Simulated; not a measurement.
# Angle-resolved view of PtSe2 on SnS2, part 5 of 5

Wanted: the spectral function of PtSe2 on SnS2 in each sheet's zone.

DFT, PBEsol, plane-wave PAW, default files, scalar-relativistic (the session's first sound run).

So far, work function, upper face (eV): 5.43 in steps 2, 3 and 4.

## (5) With spin–orbit coupling

This step: DFT, PBEsol, plane-wave PAW, default files, with spin-orbit coupling.

Spin–orbit coupling splits and shifts levels of heavy atoms, so the bands are solved again with spinors.

The input, input.yaml:

```yaml
crystal:
  lattice:
    - [3.69992344, 0.0, 0.0]
    - [-1.84996172, 3.2042276911, 0.0]
    - [0.0, 0.0, 22.6030643076]
  atoms:
    - { symbol: Se, position: [0.6666666667, 0.3333333333, 0.6770458828] }
    - { symbol: Pt, position: [0.0, 0.0, 0.6194798981] }
    - { symbol: Se, position: [0.3333333333, 0.6666666667, 0.5632493893] }
    - { symbol: S, position: [0.6666666667, 0.3333333333, 0.4530669005] }
    - { symbol: Sn, position: [0.3333333333, 0.6666666667, 0.388506935] }
    - { symbol: S, position: [0.0, 0.0, 0.3246107683] }
kpoints:
  mp_grid: { grid: [12, 12, 1] }
  band_path:
    path:
      - [0.3333333333333, 0.3333333333333, 0.0]
      - [0.0, 0.0, 0.0]
      - [0.5, 0.0, 0.0]
      - [0.3333333333333, 0.3333333333333, 0.0]
    npoints: 20
scf:
  occupations: { method: fermi_dirac, width: 0.02 }
  n_extra_bands: 18
hamiltonian:
  xc: pbesol
  pseudopotentials: { kind: paw_fr }
output:
  forces: true
  write_potential: true
  volumetric_format: []
  fatbands: true
efield:
  axis: 3
  dipole_correction: true
magnetization:
  noncollinear: true
  spin_orbit: true
```

Command:

```console
$ dft run input.yaml --threads 4 --pin off --max-ram 12288MiB --backend cpu --events-out ev --progress --plain --runs-dir out
```

Numbers of over 12 decimals in the logs are rounded to 6 here.

The log of the run:

```text
[...]
non-collinear run that drives no moment, with spin-orbit: no starting moment large enough to seed its density (crystal.atoms[].spin), no starting occupations that ask for one, no magnetisation constraint and no magnetic field, so the semilocal B_xc is pinned to zero
Crystal: 6 atoms, lattice volume = 267.968 Å³
Basis set: ecut = 420 eV, 5235 PW (Γ), exchange–correlation on 50×50×320 points (8 copies of the dense FFT grid, shifted against one another)
Bands: 94, of which v1, the nominal top of the filled ones, is band 76 counted from 1 (75 counted from 0)
Symmetry: 6 space group operations + 6 with time reversal
[...]
k-points: 19 of 144 (time reversal used)
Projection manifold: j_resolved (fully-relativistic pseudo-atomic orbitals)
[...]
SCF iter   1: F=—  HF=-30991.842079 eV  |F-HF|=—  |Δ(HF+E_count)|=         —  Δρ=4.53e-2  dr2=6.69e0  dr2_m=0.00e0 (ungated)  ethr=3.10e-3  |M|=0.00e0 ∫|m|=0.00e0 μB  |m|>n=0.0e0 m-floor=0.0e0 τ_xc=0.0e0  β_m=1.00  p=-0.000 e·Å  D=-4.05e-7 V/Å  ΔV_dip=0.00 eV  dr2_dipole=1.04e-1  V_vac-E_F(+/−)=5.44/5.44 eV  ⟨swp⟩=8.5  Hψ=8755  notcnv=0  defer=94
[...]
spin=Noncollinear: LDOS preconditioning applied to the charge; magnetization (m_x, m_y, m_z) channels mix plain (no charge-response kernel on spin).
SCF iter   2: F=—  HF=-30990.815649 eV  |F-HF|=—  |Δ(HF+E_count)|=    1.03e0  Δρ=2.48e-2  dr2=1.58e0  dr2_m=0.00e0 (ungated)  ethr=3.10e-3  |M|=0.00e0 ∫|m|=0.00e0 μB  |m|>n=0.0e0 m-floor=0.0e0 τ_xc=0.0e0  β_m=0.86  p=-0.065 e·Å  D=-4.38e-2 V/Å  ΔV_dip=0.99 eV  dr2_dipole=3.16e-1  V_vac-E_F(+/−)=5.91/4.92 eV  ⟨swp⟩=3.0  Hψ=3769  notcnv=0  defer=212
[...]
SCF iter  10: F=-30990.480666 eV  HF=-30990.480666 eV  |F-HF|=7.81e-8  |Δ(HF+E_count)|=   7.30e-8  Δρ=2.44e-6  dr2=6.97e-8  dr2_m=0.00e0 (ungated)  ethr=1.32e-10  |M|=0.00e0 ∫|m|=0.00e0 μB  |m|>n=0.0e0 m-floor=0.0e0 τ_xc=0.0e0  p=0.001 e·Å  D=4.48e-4 V/Å  ΔV_dip=-0.01 eV  dr2_dipole=2.06e-8  V_vac-E_F(+/−)=5.34/5.35 eV  ⟨swp⟩=21.9  Hψ=15346  notcnv=0
SCF 1 converged in 10 iterations: F = -30990.480666 eV  dr2 = 6.97e-8
[...]
WARN: The input density's exchange-correlation potential varies sharply where the density is thin. Do not read a vacuum level from v_tot or v_xc, or from such a field of the output density. On a cell that repeats whose density bears no net charge and no dipole along the vacuum's axis use v_es (v_loc + v_h of the components); under efield.dipole_correction with no amplitude use v_es + v_field, which holds any external [...]
SCF converged after 10 iterations
Magnetization: |M| = 0.0000 μB,  M = (+0.0000, +0.0000, +0.0000) μB
Absolute magnetization: 0.0000 μB (∫|m|)
  site 0: m = (+0.0000, +0.0000, +0.0000) μB, |m| = 0.0000 μB  (R = 1.03 Å)
  site 1: m = (+0.0000, +0.0000, +0.0000) μB, |m| = 0.0000 μB  (R = 1.03 Å)
  site 2: m = (+0.0000, +0.0000, +0.0000) μB, |m| = 0.0000 μB  (R = 1.03 Å)
  site 3: m = (+0.0000, +0.0000, +0.0000) μB, |m| = 0.0000 μB  (R = 1.07 Å)
  site 4: m = (+0.0000, +0.0000, +0.0000) μB, |m| = 0.0000 μB  (R = 1.06 Å)
  site 5: m = (+0.0000, +0.0000, +0.0000) μB, |m| = 0.0000 μB  (R = 1.06 Å)
Free energy (F): -30990.480666 eV
[...]
Internal energy: -30990.478800 eV  (E = F + TS)
E sigma→0 (E₀):  -30990.479733 eV
Entropy (-TS):   -0.001866 eV (-0.311 meV/atom)
Fermi energy:    2.037319 eV
Dipole field:    D = 0.000281 V/Å  (p = 0.000416 e·Å, saw-weighted, corrected)
Work function:   Φ+ = 5.3431 eV   Φ− = 5.3494 eV
[...]
--- Forces (eV/Å), atoms counted from 1 ---
  atom   1  Se     0.00000000    -0.00000000     0.10868574
  atom   2  Pt     0.00000000     0.00000000     0.06203339
  atom   3  Se     0.00000000     0.00000000     0.02474458
  atom   4  S      0.00000000    -0.00000000    -0.02987071
  atom   5  Sn     0.00000000     0.00000000    -0.10667050
  atom   6  S      0.00000000     0.00000000    -0.05889680
  max |Σ_I F_I| component: 2.57e-5 eV/Å
--- Band table (eV; the first three rows and the last of 19) ---
  k-point 0: bands = [... 72 lower, 1.5064, 1.5064, 1.7640, 1.7640, 3.2117, 3.2117, 4.0820, 4.0820, ... 14 higher]
  k-point 1: bands = [... 72 lower, 1.5104, 1.6674, 1.8231, 1.8309, 3.3603, 3.3809, 4.1519, 4.1564, ... 14 higher]
  k-point 2: bands = [... 72 lower, 1.5092, 1.6287, 1.9294, 1.9957, 3.1358, 3.1362, 3.6132, 3.6287, ... 14 higher]
  k-point 18: bands = [... 72 lower, 0.4993, 0.6064, 0.6846, 0.7654, 3.0000, 3.0510, 3.6690, 3.6759, ... 14 higher]
```

Wall time 3.6 min (4 threads of Arm Neoverse V2, shared host); peak memory 2.3 GiB; 14 min of CPU time.

This step gave:

```yaml
free_energy: -30990.4807 eV
energy_at_zero_smearing: -30990.4797 eV
smearing_term_ts: 0.001866 eV
fermi_energy: 2.037 eV
work_function_upper_face: 5.341 eV
work_function_lower_face: 5.351 eV
```

Electronic bands along the path, in eV, zero at the Fermi level; # counts the bands kept:

```csv
point,#19,#20,#21,#22,#23,#24,#25,#26
K,-1.54,-1.43,-1.35,-1.27,0.96,1.01,1.63,1.64
halfway,-1.08,-0.99,-0.34,-0.18,1.14,1.16,1.51,1.54
Γ,-0.53,-0.53,-0.27,-0.27,1.17,1.17,2.04,2.04
halfway,-0.84,-0.76,-0.36,-0.32,0.88,0.89,1.28,1.30
M,-1.78,-1.78,-1.32,-1.32,-0.01,-0.01,2.07,2.07
halfway,-1.64,-1.54,-1.26,-1.12,0.74,0.76,1.60,1.64
K,-1.54,-1.43,-1.35,-1.27,0.96,1.01,1.63,1.64
```

Of the projections kept (upper, lower, not projected), the largest for each band there; the rest of the weight can lie on other orbitals:

```csv
point,#19,#20,#21,#22,#23,#24,#25,#26
K,upper 0.94,upper 0.92,upper 0.95,upper 0.92,upper 0.50,upper 0.51,upper 0.90,upper 0.90
Γ,upper 0.78,upper 0.78,upper 0.98,upper 0.98,lower 0.82,lower 0.82,lower 0.84,lower 0.84
M,lower 0.91,lower 0.91,upper 0.53,upper 0.53,lower 0.88,lower 0.88,upper 0.93,upper 0.93
K,upper 0.94,upper 0.92,upper 0.95,upper 0.92,upper 0.50,upper 0.51,upper 0.90,upper 0.90
```

Side by side:

```csv
quantity,this run,base run,difference
"work function, upper face (eV)",5.341,5.4272,-0.0862
"work function, lower face (eV)",5.3511,5.3702,-0.0191
```

The two runs differ clearly in the work function, upper face: 5.34 eV against 5.43 eV.

## (6) Density and potential on the grid

This step: DFT, PBEsol, plane-wave PAW, default files, scalar-relativistic.

The density, the localisation function and the potential are written on the grid, to look at the bonding.

input.yaml, the sections that differ from step 5:

```yaml
kpoints:
  mp_grid: { grid: [12, 12, 1] }
scf:
  occupations: { method: fermi_dirac, width: 0.02 }
  n_extra_bands: 8
hamiltonian:
  xc: pbesol
  pseudopotentials: { kind: paw }
output:
  forces: true
  write_density: true
  write_potential: true
  elf: true
  volumetric_format: npy
# crystal, efield: as in step 5
# magnetization: removed
```

The log of the run:

```text
[...]
Crystal: 6 atoms, lattice volume = 267.968 Å³
Basis set: ecut = 420 eV, 5235 PW (Γ), exchange–correlation on 50×50×320 points (8 copies of the dense FFT grid, shifted against one another)
Bands: 46, of which v1, the nominal top of the filled ones, is band 38 counted from 1 (37 counted from 0)
Symmetry: 6 space group operations
[...]
k-points: 19 of 144 (time reversal used)
[...]
SCF iter   1: F=—  HF=-30954.167077 eV  |F-HF|=—  |Δ(HF+E_count)|=         —  Δρ=3.72e-3  dr2=1.52e-1  ethr=1.77e-3  p=0.027 e·Å  D=1.86e-2 V/Å  ΔV_dip=-0.42 eV  dr2_dipole=4.20e-2  V_vac-E_F(+/−)=5.11/5.53 eV  ⟨swp⟩=10.0  Hψ=4025  notcnv=0  defer=1
[...]
SCF iter   9: F=-30954.128679 eV  HF=-30954.128679 eV  |F-HF|=8.68e-8  |Δ(HF+E_count)|=   1.56e-7  Δρ=4.01e-6  dr2=4.11e-8  ethr=1.32e-10  p=-0.004 e·Å  D=-2.52e-3 V/Å  ΔV_dip=0.06 eV  dr2_dipole=9.88e-11  V_vac-E_F(+/−)=5.43/5.37 eV  ⟨swp⟩=19.3  Hψ=7119  notcnv=0
SCF 1 converged in 9 iterations: F = -30954.128679 eV  dr2 = 4.11e-8
[...]
SCF converged after 9 iterations
Free energy (F): -30954.128679 eV
[...]
Internal energy: -30954.127123 eV  (E = F + TS)
E sigma→0 (E₀):  -30954.127901 eV
Entropy (-TS):   -0.001556 eV (-0.259 meV/atom)
Fermi energy:    1.979132 eV
Dipole field:    D = -0.002531 V/Å  (p = -0.003747 e·Å, saw-weighted, corrected)
Work function:   Φ+ = 5.4274 eV   Φ− = 5.3702 eV
[...]
--- Forces (eV/Å), atoms counted from 1 ---
  atom   1  Se     0.00000000    -0.00000000     0.09183676
  atom   2  Pt     0.00000000     0.00000000     0.06213260
  atom   3  Se     0.00000000     0.00000000     0.04262035
  atom   4  S      0.00000000    -0.00000000    -0.04035175
  atom   5  Sn     0.00000000     0.00000000    -0.08860475
  atom   6  S      0.00000000     0.00000000    -0.06767105
  max |Σ_I F_I| component: 3.78e-5 eV/Å
--- Band table (eV; the first three rows and the last of 19) ---
  k-point 0: bands = [... 34 lower, 0.4759, 1.3535, 1.5827, 1.5827, 3.1794, 4.0826, 4.6851, 4.6851, ... 4 higher]
  k-point 1: bands = [... 34 lower, 0.3550, 1.4003, 1.5898, 1.7427, 3.3392, 4.1872, 4.4824, 4.5623, ... 4 higher]
  k-point 2: bands = [... 34 lower, 0.3813, 1.4027, 1.5224, 1.9188, 3.1218, 3.6177, 4.3429, 5.0866, ... 4 higher]
  k-point 18: bands = [... 34 lower, -0.3004, 0.0316, 0.5820, 0.6919, 3.0057, 3.6832, 3.7784, 6.4465, ... 4 higher]
```

It took 8 s on 4 threads; peak memory 0.55 GiB.

This step gave:

```
free energy               : -30954.1287 eV
energy at zero smearing   : -30954.1279 eV
smearing term TS          : 0.001556 eV
Fermi energy              : 1.979 eV
work function, upper face : 5.427 eV
work function, lower face : 5.370 eV
```

Electrostatic potential energy in the ca plane at fractional y = 0.000, with atoms of Pt and S within 0.2 Å of it. With pseudopotentials it is smooth inside the atoms' cores, unlike the true potential.

Values in eV, 6 rows by 16 columns, each cell a mean:
```
  7   7   7   7   7   7  -4 -33  -6   4   6   7   5 -23 -37   0
  7   7   7   7   7   7   5  -4   0   1   4   6   4  -3  -9   2
  7   7   7   7   7   7   7   4  -4  -3   1   5   1   1   3  -1
  7   7   7   7   7   7   6   4  -2  -2   2   5   2   1   2   0
  7   7   7   7   7   7   3 -13  -1   3   5   6   5  -9 -20   2
  7   7   7   7   7   7  -7 -33  -8   5   6   7   5 -26 -39  -2
```
Columns run along c (16.0 Å, from fractional 0.00 to 0.71 of the cell; values clipped at the 3rd and 97th percentile), rows up along a (3.7 Å). Atoms in or near the plane, at fractional coordinates: Pt at (0.62, 0.00), S at (0.32, 0.00).

Valence density in the ca plane at fractional y = 0.000, with atoms of Pt and S within 0.2 Å of it. It is the smooth field of the valence electrons, not physical close to the nuclei.

Ten steps, logarithmic in the rise over the least value, from '0' (0 e/Å³) to '9' (11 e/Å³), each cell a mean:
```
01245444321000000001247998631000000000000000
00134444321111000001235776421100000000000000
00112333222222110011223444322100000000000000
00001122222232221112222222222210000000000000
00000111233333321112332222232210000000000000
00001112223333221112332222232210000000000000
00012222222222211112223333322110000000000000
00123443221111100011234665321100000000000000
00234454321000000001236898531000000000000000
01245244321000000001248999631000000000000000
```
Columns run along c (16.0 Å, from fractional 0.24 to 0.95 of the cell), rows up along a (3.7 Å). Atoms in or near the plane, at fractional coordinates: Pt at (0.62, 0.00), S at (0.32, 0.00).

ELF in the ca plane at fractional y = 0.000, with atoms of Pt and S within 0.2 Å of it. It is the smooth field of the valence electrons, not physical close to the nuclei.

Values, 6 rows by 16 columns, each cell a mean:
```
0.00 0.12 0.68 0.78 0.64 0.32 0.06 0.04 0.05 0.30 0.61 0.42 0.13 0.02 0.00 0.00
0.00 0.04 0.37 0.72 0.67 0.26 0.37 0.28 0.16 0.40 0.33 0.37 0.38 0.14 0.01 0.00
0.00 0.00 0.03 0.14 0.24 0.25 0.65 0.53 0.31 0.57 0.25 0.47 0.64 0.37 0.04 0.00
0.00 0.01 0.09 0.30 0.35 0.25 0.60 0.48 0.28 0.55 0.27 0.46 0.60 0.31 0.03 0.00
0.00 0.06 0.50 0.82 0.75 0.28 0.24 0.18 0.11 0.33 0.41 0.34 0.26 0.07 0.01 0.00
0.00 0.14 0.72 0.71 0.52 0.34 0.03 0.02 0.04 0.32 0.65 0.48 0.12 0.01 0.00 0.00
```
Columns run along c (16.0 Å, from fractional 0.15 to 0.86 of the cell), rows up along a (3.7 Å). Atoms in or near the plane, at fractional coordinates: Pt at (0.62, 0.00), S at (0.32, 0.00).

## (7) What came out

```
least gap of the main run, on its meshes and path            : under 0.05 eV or none
work function, upper face                                    : 5.43 eV
strongest listed peak within 13 eV of the zero, at 1486.7 eV : 2.7 eV binding, mostly Pt 5d
strongest listed peak within 13 eV of the zero, at 21.2 eV   : 2.7 eV binding, mostly Pt 5d
Pt 5d centre of the filled part                              : -3.90 eV (8.7 states an atom)
```

In words: PtSe2 on SnS2 has no clear gap on its mesh. At 21.2 eV the valence spectrum has its highest listed peaks within 10.8 eV at 2.2 eV (mixed, Pt 5d leading), 2.7 eV (Pt 5d), 3.5 eV (Pt 5d), 4.0 eV (Pt 5d) and 5.3 eV (Pt 5d). At 1486.7 eV the valence spectrum has its highest listed peaks within 13 eV at 2.7 eV (Pt 5d), 3.5 eV (Pt 5d), 4.0 eV (Pt 5d), 5.3 eV (Pt 5d) and 12.8 eV (Se 4s), and the deeper Sn 4d line at 22.1 eV is higher still (without the spin–orbit splitting that a measurement shows). The shell named is the one with most of the intensity, cross sections included, not always the one with most states there. With unfolded onto the lower sheet's zone, the work function stays within 0.02 eV. With spin-orbit coupling on, the work function moves from 5.43 to 5.34 eV. The run has no spin polarisation and ends without a clear gap; magnetic or distorted states weren't searched for. The k-mesh shows a small opening between filled and empty bands, but along the path they come within 0.05 eV of each other or close in steeply between the sampled points, which is below what this mesh and smearing resolve, so no gap is quoted; energies count from the top of the filled bands on the mesh, a little under the Fermi level. Semilocal functionals put filled localised shells such as Sn 4d too near the top of the filled states. Small or evenly spaced maxima in the DOS and spectra can be ripples of the k-mesh or the slab's few quantum-well levels. Each sheet is strained by 0.65 % to share the cell, which shifts its band edges from those of the free sheet.

[Logs are printed without paths, hosts, clocks, repeated set-up lines and the standing remarks that a program may print on its own settings, such as how far it seeks lower states.]

[Hosts, paths, dates, database ids (printed as entryN), source tags and the programs' standing remarks are cut or masked in the printed files.]

[Maps of the electrostatic potential energy from the program leave out the sawtooth potential of an applied field or a dipole correction, so their vacuum need not be flat; work functions include it.]
